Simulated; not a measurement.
# Dielectric response of LiBr (001) films, part 2 of 5

Aim: the electronic and static ε of rocksalt LiBr (001) from films of several thicknesses in a field.

Plane-wave DFT, PBE, built-in PAW (the session's first sound run).

So far. Step 2 (Relaxing the film, 6 atoms, units 3): The gap is 4.82 eV, with the valence edge 6.60 eV and the conduction edge 1.78 eV under the upper vacuum level. Step 3 (Single point on the relaxed film, 6 atoms, units 3): The gap is 4.82 eV, with the valence edge 6.60 eV and the conduction edge 1.78 eV under the upper vacuum level.

## 4. Atoms held, 6 atoms, units 3, field 0.05 V/Å

A sawtooth potential applies the field, turning back in the middle of the vacuum. With the dipole correction the typed value is the field outside the slab. The induced dipole is small, so the SCF threshold is tight.

The input, input.yaml:

```yaml
crystal:
  lattice:
    - [3.8890873, 0.0, 0.0]
    - [0.0, 3.8890873, 0.0]
    - [0.0, 0.0, 23.5]
  atoms:
    - { symbol: Li, position: [0.5, 0.5, 0.3890338785] }
    - { symbol: Br, position: [0.0, 0.0, 0.3803768867] }
    - { symbol: Li, position: [0.0, 0.0, 0.5000000002] }
    - { symbol: Br, position: [0.5, 0.5, 0.4999999989] }
    - { symbol: Li, position: [0.5, 0.5, 0.6109661197] }
    - { symbol: Br, position: [0.0, 0.0, 0.619623116] }
kpoints:
  mp_grid: { grid: [8, 8, 1] }
hamiltonian:
  xc: pbe
scf:
  occupations: { method: fixed }
  convergence: { dr2_threshold: 1.0e-10 }
efield:
  axis: 3
  dipole_correction: true
  ramp_position: 0.97
  ramp_width: 0.06
  amplitude: 0.05
output:
  write_potential: true
  write_density: true
  volumetric_format: npy
```

On the command line:

```bash
$ dft run input.yaml --threads 8 --pin off --max-ram 12288MiB --backend cpu --events-out ev --progress --plain --runs-dir out
```

Numbers of over 12 decimals in the logs are rounded to 6 here.

Output:

```text
[...]
Crystal: 6 atoms, lattice volume = 355.438 Å³
Basis set: ecut = 420 eV, 7015 PW (Γ)
Bands: 21, of which v1, the nominal top of the filled ones, is band 15 counted from 1 (14 counted from 0)
Symmetry: 8 space group operations
k-points: 15 of 64
[...]
SCF iter   1: F=—  HF=-8972.958156 eV  |F-HF|=—  |Δ(HF+E_count)|=         —  Δρ=1.06e-2  dr2=1.09e0  ethr=3.10e-3  p=0.035 e·Å  D=1.76e-2 V/Å  ΔV_dip=-0.41 eV  dr2_dipole=1.81e-4  V_vac-E_F(+/−)=9.09/8.43 eV  ⟨swp⟩=5.7  Hψ=1520  notcnv=0  defer=51
[...]
SCF iter  11: F=-8972.687204 eV  HF=-8972.687204 eV  |F-HF|=1.82e-12  |Δ(HF+E_count)|=  5.64e-11  Δρ=4.06e-8  dr2=4.62e-12  ethr=1.00e-12  p=0.026 e·Å  D=1.31e-2 V/Å  ΔV_dip=-0.31 eV  dr2_dipole=4.27e-17  V_vac-E_F(+/−)=6.94/6.17 eV  ⟨swp⟩=2.0  Hψ=600  notcnv=0
the search or the solves at the SCF's close seem to have found levels that the self-consistency loop had missed (the run counts 1). By its estimate they hold under 1e-12 electrons; where the run keeps them, the occupations were computed again with them
SCF 1 converged in 11 iterations: F = -8972.687204 eV  dr2 = 4.62e-12
[...]
SCF converged after 11 iterations
[...]
Free energy (F): -8972.687204 eV
[...]
Internal energy: -8972.687204 eV  (E = F + TS)
E sigma→0 (E₀):  -8972.687204 eV
Fermi energy:    -3.528947 eV
Dipole field:    D = 0.013146 V/Å  (p = 0.025823 e·Å, saw-weighted, corrected)
Work function:   not extracted (applied field tilts the vacuum); planar V_es + V_field profile in the machine report
[...]
--- Band table (eV; the first three rows and the last of 15) ---
  k-point 0: bands = [... 11 lower, -3.9199, -3.8979, -3.6646, -3.6646, 1.2500, 1.8044, 2.8321, 3.0005, ... 2 higher]
  k-point 1: bands = [... 11 lower, -3.9539, -3.8731, -3.7681, -3.6407, 1.5617, 1.9310, 2.9548, 3.1244, ... 2 higher]
  k-point 2: bands = [... 11 lower, -4.0849, -3.8494, -3.7561, -3.5894, 2.0966, 2.2687, 2.8535, 3.4170, ... 2 higher]
  k-point 14: bands = [... 11 lower, -4.9583, -4.9583, -4.1399, -4.0571, 2.7530, 3.1289, 3.2891, 3.9598, ... 2 higher]
```

The job ended after 1.8 s (8 threads of Arm Neoverse V2, shared host; peak memory 0.7 GiB).

Numbers from this step:

| Property | Result |
| --- | --- |
| gap on the k-mesh | 4.779 eV |
| dipole along the normal | 0.02582 e·Å |

The dipole is 0.0258 e·Å, and the gap on the mesh 4.779 eV.

## 5. Single point, 6 atoms, units 3, field -0.05 V/Å

Edit input.yaml of step 4 so:

```diff
@@ -24,3 +24,3 @@
   ramp_width: 0.06
-  amplitude: 0.05
+  amplitude: -0.05
 output:
```

Output:

```text
[...]
Crystal: 6 atoms, lattice volume = 355.438 Å³
Basis set: ecut = 420 eV, 7015 PW (Γ)
Bands: 21, of which v1, the nominal top of the filled ones, is band 15 counted from 1 (14 counted from 0)
Symmetry: 8 space group operations
k-points: 15 of 64
[...]
k-point 0: bands = [... 11 lower, -3.9199, -3.8979, -3.6646, -3.6646, 1.2500, 1.8044, 2.8321, 3.0005, ... 2 higher]
  k-point 1: bands = [... 11 lower, -3.9539, -3.8731, -3.7681, -3.6407, 1.5617, 1.9310, 2.9548, 3.1244, ... 2 higher]
  k-point 2: bands = [... 11 lower, -4.0849, -3.8494, -3.7561, -3.5894, 2.0966, 2.2687, 2.8535, 3.4170, ... 2 higher]
  k-point 14: bands = [... 11 lower, -4.9583, -4.9583, -4.1399, -4.0571, 2.7530, 3.1289, 3.2891, 3.9598, ... 2 higher]
[key lines of the parts left out:]
SCF converged after 11 iterations
Free energy (F): -8972.687204 eV
Fermi energy:    -3.528947 eV
Dipole field:    D = -0.013146 V/Å  (p = -0.025823 e·Å, saw-weighted, corrected)
```

Run time: 1.9 s. Hardware: 8 threads; peak memory 0.7 GiB.

The dipole is -0.0258 e·Å, and the gap on the mesh 4.779 eV.

## 6. Response with the atoms held, 6 atoms, units 3

This step: plane-wave DFT, PBE, built-in PAW; response to a field along the normal, atoms held.

The two fields give this film's response with the atoms held: the electronic part.

This step gave:

- equivalent conductor thickness p/(ε₀AE): 6.179 Å
- distance between the outer atoms: 5.622 Å
- thickness: 8.25 Å

Local field over the applied field, running mean. From the potentials at -0.05 and 0.05 V/Å; running mean over 2.75 Å, taken twice. The local field over applied field by z:

| z (Å) | local field over applied field |
| --- | --- |
| 4.0 | 0.998 |
| 4.5 | 0.994 |
| 5.0 | 0.984 |
| 5.5 | 0.960 |
| 6.0 | 0.913 |
| 6.5 | 0.840 |
| 7.0 | 0.743 |
| 7.5 | 0.630 |
| 8.0 | 0.517 |
| 8.5 | 0.421 |
| 9.0 | 0.350 |
| 9.5 | 0.308 |
| 10.0 | 0.290 |
| 10.5 | 0.288 |
| 11.0 | 0.291 |
| 11.5 | 0.294 |
| 12.0 | 0.294 |
| 12.5 | 0.291 |
| 13.0 | 0.288 |
| 13.5 | 0.290 |
| 14.0 | 0.308 |
| 14.5 | 0.350 |
| 15.0 | 0.421 |
| 15.5 | 0.517 |
| 16.0 | 0.630 |
| 16.5 | 0.743 |
| 17.0 | 0.840 |
| 17.5 | 0.913 |
| 18.0 | 0.960 |
| 18.5 | 0.984 |
| 19.0 | 0.994 |
| 19.5 | 0.998 |

Electrons, planar mean, per unit field. The induced electron density by z:

| z (Å) | induced electron density (e/Å³ per V/Å) |
| --- | --- |
| 3.97 | 1.3e-6 |
| 4.41 | 4.0e-6 |
| 4.85 | 1.2e-5 |
| 5.29 | 3.4e-5 |
| 5.58 | 6.7e-5 |
| 6.02 | 1.8e-4 |
| 6.46 | 4.5e-4 |
| 6.90 | 0.00103 |
| 7.34 | 0.00213 |
| 7.78 | 0.00336 |
| 8.22 | 0.00271 |
| 8.67 | 6.5e-4 |
| 8.96 | 4.3e-5 |
| 9.40 | -9.9e-4 |
| 9.84 | -0.00176 |
| 10.28 | -5.2e-4 |
| 10.72 | 0.00127 |
| 11.16 | 0.00121 |
| 11.60 | 4.8e-4 |
| 11.90 | -4.8e-4 |
| 12.34 | -0.00121 |
| 12.78 | -0.00127 |
| 13.22 | 5.2e-4 |
| 13.66 | 0.00176 |
| 14.10 | 9.9e-4 |
| 14.54 | -4.3e-5 |
| 14.83 | -6.5e-4 |
| 15.28 | -0.00271 |
| 15.72 | -0.00336 |
| 16.16 | -0.00213 |
| 16.60 | -0.00103 |
| 17.04 | -4.5e-4 |
| 17.48 | -1.8e-4 |
| 17.92 | -6.7e-5 |
| 18.21 | -3.4e-5 |
| 18.65 | -1.2e-5 |
| 19.09 | -4.0e-6 |
| 19.53 | -1.3e-6 |

By hand: between -0.05 and 0.05 V/Å the dipole changes by 0.05165 e·Å, a slope of 0.5165 e·Å²/V. A perfect conductor of thickness t has p = ε₀AEt, so t = 180.95 × 0.5165 / 15.125 = 6.18 Å (e/ε₀ = 180.95 V·Å, A in Å²).

The induced dipole is that of a conductor 6.18 Å thick.

## 7. Relaxing in the field, 6 atoms, field 0.05 V/Å

This step: plane-wave DFT, PBE, built-in PAW.

Now the atoms may follow the field. A weak field makes forces of meV/Å to tens of meV/Å, so the force tolerance is set well below the usual one.

Edit input.yaml of step 5 so:

```diff
@@ -24,3 +24,6 @@
   ramp_width: 0.06
-  amplitude: -0.05
+  amplitude: 0.05
+relax:
+  f_tol: 0.0006
+  max_steps: 70
 output:
```

Output:

```text
[...]
Crystal: 6 atoms, lattice volume = 355.438 Å³
Basis set: ecut = 420 eV, 7015 PW (Γ), exchange–correlation on 54×54×320 points (8 copies of the dense FFT grid, shifted against one another)
Bands: 21, of which v1, the nominal top of the filled ones, is band 15 counted from 1 (14 counted from 0)
Symmetry: 8 space group operations
k-points: 15 of 64
[...]
SCF iter   1: F=—  HF=-8972.958056 eV  |F-HF|=—  |Δ(HF+E_count)|=         —  Δρ=1.06e-2  dr2=1.09e0  ethr=3.10e-3  p=0.035 e·Å  D=1.76e-2 V/Å  ΔV_dip=-0.41 eV  dr2_dipole=1.82e-4  V_vac-E_F(+/−)=9.09/8.43 eV  ⟨swp⟩=5.7  Hψ=1520  notcnv=0  defer=51
[...]
SCF iter  11: F=-8972.687111 eV  HF=-8972.687111 eV  |F-HF|=2.36e-11  |Δ(HF+E_count)|=  4.55e-11  Δρ=3.86e-8  dr2=4.00e-12  ethr=1.00e-12  p=0.026 e·Å  D=1.31e-2 V/Å  ΔV_dip=-0.31 eV  dr2_dipole=1.27e-16  V_vac-E_F(+/−)=6.94/6.17 eV  ⟨swp⟩=7.1  Hψ=1490  notcnv=0
SCF 1 converged in 11 iterations: F = -8972.687111 eV  dr2 = 4.00e-12
[...]
relax step   1: F+E_penalty+E_count = -8972.68711106 eV  Δ(F+E_penalty+E_count) = +0.000e0 eV  max|allowed force component| = 1.828e-2 eV/Å  Δτ_max = 0.0000 Å  (11 SCF iters, accepted)
[...]
SCF iter   7: F=-8972.686848 eV  HF=-8972.686848 eV  |F-HF|=2.22e-10  |Δ(HF+E_count)|=   1.54e-9  Δρ=2.22e-7  dr2=8.96e-11  ethr=1.00e-12  p=0.044 e·Å  D=2.22e-2 V/Å  ΔV_dip=-0.52 eV  dr2_dipole=8.82e-13  V_vac-E_F(+/−)=6.84/6.29 eV  ⟨swp⟩=7.6  Hψ=1672  notcnv=0
SCF 2 converged in 7 iterations: F = -8972.686848 eV  dr2 = 8.96e-11
relax step   2: F+E_penalty+E_count = -8972.68684776 eV  Δ(F+E_penalty+E_count) = +2.633e-4 eV  max|allowed force component| = 2.991e-2 eV/Å  Δτ_max = 0.0156 Å  (7 SCF iters, rejected (line search))
SCF iter   1: F=—  HF=-8972.687610 eV  |F-HF|=—  |Δ(HF+E_count)|=         —  Δρ=1.25e-4  dr2=3.95e-4  ethr=1.99e-5  p=0.044 e·Å  D=2.22e-2 V/Å  ΔV_dip=-0.52 eV  dr2_dipole=2.06e-4  V_vac-E_F(+/−)=6.84/6.29 eV  ⟨swp⟩=4.6  Hψ=804  notcnv=0  defer=60
[...]
SCF iter   7: F=-8972.687316 eV  HF=-8972.687316 eV  |F-HF|=1.93e-10  |Δ(HF+E_count)|=  5.33e-10  Δρ=1.84e-7  dr2=5.93e-11  ethr=1.00e-12  p=0.034 e·Å  D=1.72e-2 V/Å  ΔV_dip=-0.41 eV  dr2_dipole=5.28e-13  V_vac-E_F(+/−)=6.92/6.25 eV  ⟨swp⟩=7.4  Hψ=1636  notcnv=0
SCF 3 converged in 7 iterations: F = -8972.687316 eV  dr2 = 5.93e-11
relax step   3: F+E_penalty+E_count = -8972.68731622 eV  Δ(F+E_penalty+E_count) = -2.052e-4 eV  max|allowed force component| = 2.381e-3 eV/Å  Δτ_max = 0.0054 Å  (7 SCF iters, accepted)
[...]
relax step   4: F+E_penalty+E_count = -8972.68731862 eV  Δ(F+E_penalty+E_count) = -2.396e-6 eV  max|allowed force component| = 1.236e-3 eV/Å  Δτ_max = 0.0010 Å  (5 SCF iters, accepted)
SCF iter   1: F=—  HF=-8972.687444 eV  |F-HF|=—  |Δ(HF+E_count)|=         —  Δρ=1.38e-5  dr2=2.02e-6  ethr=7.52e-8  p=0.034 e·Å  D=1.74e-2 V/Å  ΔV_dip=-0.41 eV  dr2_dipole=1.28e-7  V_vac-E_F(+/−)=6.92/6.26 eV  ⟨swp⟩=2.0  Hψ=720  notcnv=0  defer=57
[...]
SCF iter   6: F=-8972.687320 eV  HF=-8972.687320 eV  |F-HF|=1.46e-11  |Δ(HF+E_count)|=  3.35e-10  Δρ=4.04e-8  dr2=4.10e-12  ethr=1.00e-12  p=0.034 e·Å  D=1.74e-2 V/Å  ΔV_dip=-0.41 eV  dr2_dipole=8.15e-15  V_vac-E_F(+/−)=6.92/6.26 eV  ⟨swp⟩=7.0  Hψ=1523  notcnv=0
SCF 5 converged in 6 iterations: F = -8972.687320 eV  dr2 = 4.10e-12
relax step   5: F+E_penalty+E_count = -8972.68732009 eV  Δ(F+E_penalty+E_count) = -1.477e-6 eV  max|allowed force component| = 2.134e-4 eV/Å  Δτ_max = 0.0015 Å  (6 SCF iters, accepted)
NSCF: frozen V_eff on 15 k-points
[...]
SCF converged after 6 iterations
[...]
Free energy (F): -8972.687320 eV
[...]
Internal energy: -8972.687320 eV  (E = F + TS)
E sigma→0 (E₀):  -8972.687320 eV
Fermi energy:    -3.563477 eV
Dipole field:    D = 0.017425 V/Å  (p = 0.034227 e·Å, saw-weighted, corrected)
Work function:   not extracted (applied field tilts the vacuum); planar V_es + V_field profile in the machine report
[...]
--- Forces (eV/Å), atoms counted from 1 ---
  atom   1  Li    -0.00000000    -0.00000000    -0.00004670
  atom   2  Br     0.00000000    -0.00000000     0.00001777
  atom   3  Li    -0.00000000    -0.00000000    -0.00004871
  atom   4  Br     0.00000000     0.00000000     0.00016491
  atom   5  Li    -0.00000000    -0.00000000    -0.00021136
  atom   6  Br     0.00000000    -0.00000000     0.00013602
  max |Σ_I F_I| component: 1.19e-5 eV/Å
--- Band table (eV; the first three rows and the last of 15) ---
  k-point 0: bands = [... 11 lower, -3.9155, -3.8993, -3.6694, -3.6694, 1.2565, 1.8006, 2.8601, 3.0063, ... 2 higher]
  k-point 1: bands = [... 11 lower, -3.9566, -3.8681, -3.7699, -3.6461, 1.5722, 1.9231, 2.9728, 3.1405, ... 2 higher]
  k-point 2: bands = [... 11 lower, -4.0837, -3.8520, -3.7482, -3.5976, 2.1223, 2.2456, 2.8532, 3.4509, ... 2 higher]
  k-point 14: bands = [... 11 lower, -4.9605, -4.9605, -4.1036, -4.0930, 2.7584, 3.1240, 3.2889, 3.9608, ... 2 higher]
--- Relaxed structure (5 steps of the walk, 4 accepted, 0 SCFs on fresh bases) ---
  F+E_penalty+E_count = -8972.68732009 eV   max|allowed force component| = 2.134e-4 eV/Å
  atoms:
    - { symbol: Li, position: [0.5, 0.5, 0.389135] }
    - { symbol: Br, position: [-2.8189164991891553e-19, 0.0, 0.380137] }
    - { symbol: Li, position: [3.464929012666798e-19, 0.0, 0.500295] }
    - { symbol: Br, position: [0.5, 0.5, 0.499930] }
    - { symbol: Li, position: [0.5, 0.5, 0.611100] }
    - { symbol: Br, position: [-2.587277466785372e-19, 0.0, 0.619403] }
```

Run time: 4.7 s. Hardware: 8 threads; peak memory 0.72 GiB; 34 s of CPU time.

The steps of the relaxation:

| step | energy less that of the first step (eV) | largest force component (eV/Å) |
| --- | --- | --- |
| 1 | 0.0000 | 0.0183 |
| 2 | 0.0003 | 0.0299 |
| 3 | -0.0002 | 0.0024 |
| 4 | -0.0002 | 0.0012 |
| 5 | -0.0002 | 0.0002 |

Relaxation step 2 was tried and not accepted.

Forces are held to the 8 operations that the run works with; a distortion that breaks them can't arise in this run.

Final coordinates:

```cif
data_structure
_symmetry_space_group_name_H-M 'P 1'
_symmetry_Int_Tables_number 1
_cell_length_a 3.8891
_cell_length_b 3.8891
_cell_length_c 23.5000
_cell_angle_alpha 90.000
_cell_angle_beta 90.000
_cell_angle_gamma 90.000
_cell_volume 355.44
loop_
_atom_site_label
_atom_site_type_symbol
_atom_site_fract_x
_atom_site_fract_y
_atom_site_fract_z
_atom_site_occupancy
Li1 Li 0.50000 0.50000 0.38914 1
Br2 Br 0.00000 0.00000 0.38014 1
Li3 Li 0.00000 0.00000 0.50030 1
Br4 Br 0.50000 0.50000 0.49993 1
Li5 Li 0.50000 0.50000 0.61110 1
Br6 Br 0.00000 0.00000 0.61940 1
```

Numbers from this step:

```yaml
gap_on_the_k_mesh: 4.820 eV
dipole_along_the_normal: 0.03423 e·Å
```

The relaxation took 5 steps and lowered the energy by 2.1e-4 eV; the largest force on the free atoms ends at 2.1e-4 eV/Å.

The dipole is 0.0342 e·Å, and the gap on the mesh 4.820 eV.

## 8. Field on, atoms free, 6 atoms, field -0.05 V/Å

The opposite sign, again from the field-free geometry; the difference of the two cancels what relaxes without a field.

Edit input.yaml of step 7 so:

```diff
@@ -24,3 +24,3 @@
   ramp_width: 0.06
-  amplitude: 0.05
+  amplitude: -0.05
 relax:
```

Output:

```text
[...]
Crystal: 6 atoms, lattice volume = 355.438 Å³
Basis set: ecut = 420 eV, 7015 PW (Γ), exchange–correlation on 54×54×320 points (8 copies of the dense FFT grid, shifted against one another)
Bands: 21, of which v1, the nominal top of the filled ones, is band 15 counted from 1 (14 counted from 0)
Symmetry: 8 space group operations
k-points: 15 of 64
[...]
F+E_penalty+E_count = -8972.68732009 eV   max|allowed force component| = 2.132e-4 eV/Å
  atoms:
    - { symbol: Li, position: [0.5, 0.5, 0.388900] }
    - { symbol: Br, position: [2.587312828697451e-19, 0.0, 0.380597] }
    - { symbol: Li, position: [-3.465094802261481e-19, 0.0, 0.499705] }
    - { symbol: Br, position: [0.5, 0.5, 0.500070] }
    - { symbol: Li, position: [0.5, 0.5, 0.610865] }
    - { symbol: Br, position: [2.8188842506492803e-19, 0.0, 0.619863] }
[key lines of the parts left out:]
SCF converged after 6 iterations
Free energy (F): -8972.687320 eV
Fermi energy:    -3.563477 eV
Dipole field:    D = -0.017425 V/Å  (p = -0.034227 e·Å, saw-weighted, corrected)
```

The job ended after 4.7 s (8 threads; peak memory 0.71 GiB).

Step by step:

| step | energy less that of the first step (eV) | largest force component (eV/Å) |
| --- | --- | --- |
| 1 | 0.0000 | 0.0183 |
| 2 | 0.0003 | 0.0299 |
| 3 | -0.0002 | 0.0024 |
| 4 | -0.0002 | 0.0012 |
| 5 | -0.0002 | 0.0002 |

Relaxation step 2 was tried and not accepted.

The run keeps the 8 symmetry operations that it works with, so distortions that break them were not tested.

The relaxed structure:

```xyz
6
Lattice="3.8891 0.0000 0.0000 0.0000 3.8891 0.0000 0.0000 0.0000 23.5000" Properties=species:S:1:pos:R:3
Li    1.9445    1.9445    9.1391
Br    0.0000    0.0000    8.9440
Li    0.0000    0.0000   11.7431
Br    1.9445    1.9445   11.7517
Li    1.9445    1.9445   14.3553
Br    0.0000    0.0000   14.5668
```

The relaxation took 5 steps and lowered the energy by 2.1e-4 eV; the largest force on the free atoms ends at 2.1e-4 eV/Å.

The dipole is -0.0342 e·Å, and the gap on the mesh 4.820 eV.

## 9. Response with the atoms relaxed, 6 atoms, units 3

This step: plane-wave DFT, PBE, built-in PAW; response to a field along the normal, atoms relaxed.

The two relaxed runs give the static response.

Numbers from this step:

```
equivalent conductor thickness p/(ε₀AE) : 8.190 Å
distance between the outer atoms        : 5.623 Å
```

Local field over the applied field, running mean. From the potentials at -0.05 and 0.05 V/Å; running mean over 2.75 Å, taken twice. Local field over applied field against z:

| z (Å) | local field over applied field |
| --- | --- |
| 3.97 | 0.998 |
| 4.41 | 0.994 |
| 4.85 | 0.981 |
| 5.29 | 0.941 |
| 5.58 | 0.873 |
| 6.02 | 0.756 |
| 6.46 | 0.695 |
| 6.90 | 0.665 |
| 7.34 | 0.579 |
| 7.78 | 0.470 |
| 8.22 | 0.425 |
| 8.67 | 0.472 |
| 8.96 | 0.439 |
| 9.40 | 0.268 |
| 9.84 | 0.0894 |
| 10.28 | 0.0318 |
| 10.72 | -0.00741 |
| 11.16 | -0.120 |
| 11.60 | -0.260 |
| 11.90 | -0.260 |
| 12.34 | -0.120 |
| 12.78 | -0.00741 |
| 13.22 | 0.0318 |
| 13.66 | 0.0894 |
| 14.10 | 0.268 |
| 14.54 | 0.439 |
| 14.83 | 0.472 |
| 15.28 | 0.425 |
| 15.72 | 0.470 |
| 16.16 | 0.579 |
| 16.60 | 0.665 |
| 17.04 | 0.695 |
| 17.48 | 0.756 |
| 17.92 | 0.873 |
| 18.21 | 0.941 |
| 18.65 | 0.981 |
| 19.09 | 0.994 |
| 19.53 | 0.998 |

The induced dipole is that of a conductor 8.19 Å thick.

## 10. Relaxation, 10 atoms, units 5

This step: plane-wave DFT, PBE, built-in PAW.

System of this step: LiBr (001), 5 units. The cell holds 10 atoms: 5 Li and 5 Br. Cell: a = 3.889 Å, b = 3.889 Å, c = 29.000 Å, α = 90.0°, β = 90.0°, γ = 90.0°. It derives from LiBr (rocksalt LiBr). Vacuum lies along c.

The next thickness, treated alike, so that differences show the interior and the faces cancel.

The input, input.yaml:

```yaml
crystal:
  lattice:
    - [3.8890873, 0.0, 0.0]
    - [0.0, 3.8890873, 0.0]
    - [0.0, 0.0, 29.0]
  atoms:
    - { symbol: Li, position: [0.5, 0.5, 0.3103448276] }
    - { symbol: Br, position: [0.0, 0.0, 0.3103448276] }
    - { symbol: Li, position: [0.0, 0.0, 0.4051724138] }
    - { symbol: Br, position: [0.5, 0.5, 0.4051724138] }
    - { symbol: Li, position: [0.5, 0.5, 0.5] }
    - { symbol: Br, position: [0.0, 0.0, 0.5] }
    - { symbol: Li, position: [0.0, 0.0, 0.5948275862] }
    - { symbol: Br, position: [0.5, 0.5, 0.5948275862] }
    - { symbol: Li, position: [0.5, 0.5, 0.6896551724] }
    - { symbol: Br, position: [0.0, 0.0, 0.6896551724] }
kpoints:
  mp_grid: { grid: [8, 8, 1] }
hamiltonian:
  xc: pbe
scf:
  occupations: { method: fixed }
  convergence: { dr2_threshold: 1.0e-09 }
efield:
  axis: 3
  dipole_correction: true
  ramp_position: 0.97
  ramp_width: 0.06
relax:
  f_tol: 0.003
  max_steps: 100
output:
  write_potential: true
  write_density: true
  volumetric_format: npy
```

Output:

```text
[...]
Crystal: 10 atoms, lattice volume = 438.625 Å³
Basis set: ecut = 420 eV, 8681 PW (Γ), exchange–correlation on 54×54×400 points (8 copies of the dense FFT grid, shifted against one another)
Bands: 35, of which v1, the nominal top of the filled ones, is band 25 counted from 1 (24 counted from 0)
Symmetry: 8 space group operations
k-points: 15 of 64
[...]
- { symbol: Br, position: [0, 0.0, 0.307406] }
    - { symbol: Li, position: [0, 0.0, 0.401717] }
    - { symbol: Br, position: [0.5, 0.5, 0.405174] }
    - { symbol: Li, position: [0.5, 0.5, 0.500000] }
    - { symbol: Br, position: [0, 0.0, 0.500000] }
    - { symbol: Li, position: [0, 0.0, 0.598283] }
    - { symbol: Br, position: [0.5, 0.5, 0.594826] }
    - { symbol: Li, position: [0.5, 0.5, 0.684356] }
    - { symbol: Br, position: [0, 0.0, 0.692594] }
[key lines of the parts left out:]
SCF converged after 6 iterations
Free energy (F): -14954.617884 eV
Fermi energy:    -2.528491 eV
Dipole field:    D = -0.000000 V/Å  (p = -0.000000 e·Å, saw-weighted, corrected)
Work function:   Φ+ = 6.6357 eV   Φ− = 6.6357 eV
```

Elapsed: 9.6 s, on 8 threads; peak memory 0.98 GiB.

Relaxation path:

| step | energy less that of the first step (eV) | largest force component (eV/Å) |
| --- | --- | --- |
| 1 | 0.0000 | 0.2869 |
| 2 | -0.0319 | 0.2644 |
| 3 | -0.0703 | 0.0302 |
| 4 | -0.0714 | 0.0065 |
| 5 | -0.0715 | 0.0005 |

The run keeps the 8 symmetry operations that it works with, so distortions that break them were not tested.

The atoms that moved most (Å):

| atom | dx | dy | dz | length |
| --- | --- | --- | --- | --- |
| Li1 | 0.000 | 0.000 | 0.154 | 0.154 |
| Li9 | 0.000 | 0.000 | -0.154 | 0.154 |
| Li7 | 0.000 | 0.000 | 0.100 | 0.100 |
| Li3 | 0.000 | 0.000 | -0.100 | 0.100 |
| Br2 | 0.000 | 0.000 | -0.085 | 0.085 |
| Br10 | 0.000 | 0.000 | 0.085 | 0.085 |

The relaxation took 5 steps and lowered the energy by 0.071 eV; the largest force on the free atoms ends at 4.9e-4 eV/Å.

The gap is 4.87 eV, with the valence edge 6.64 eV and the conduction edge 1.76 eV under the upper vacuum level.

(Part 2 of 5 ends here.)

[Logs are printed without paths, hosts, clocks, repeated set-up lines and the standing remarks that a program may print on its own settings, such as how far it seeks lower states.]

[Hosts, paths, dates, database ids (printed as entryN), source tags and the programs' standing remarks are cut or masked in the printed files.]

[Maps of the electrostatic potential energy from the program leave out the sawtooth potential of an applied field or a dipole correction, so their vacuum need not be flat; planar profiles and work functions include it.]
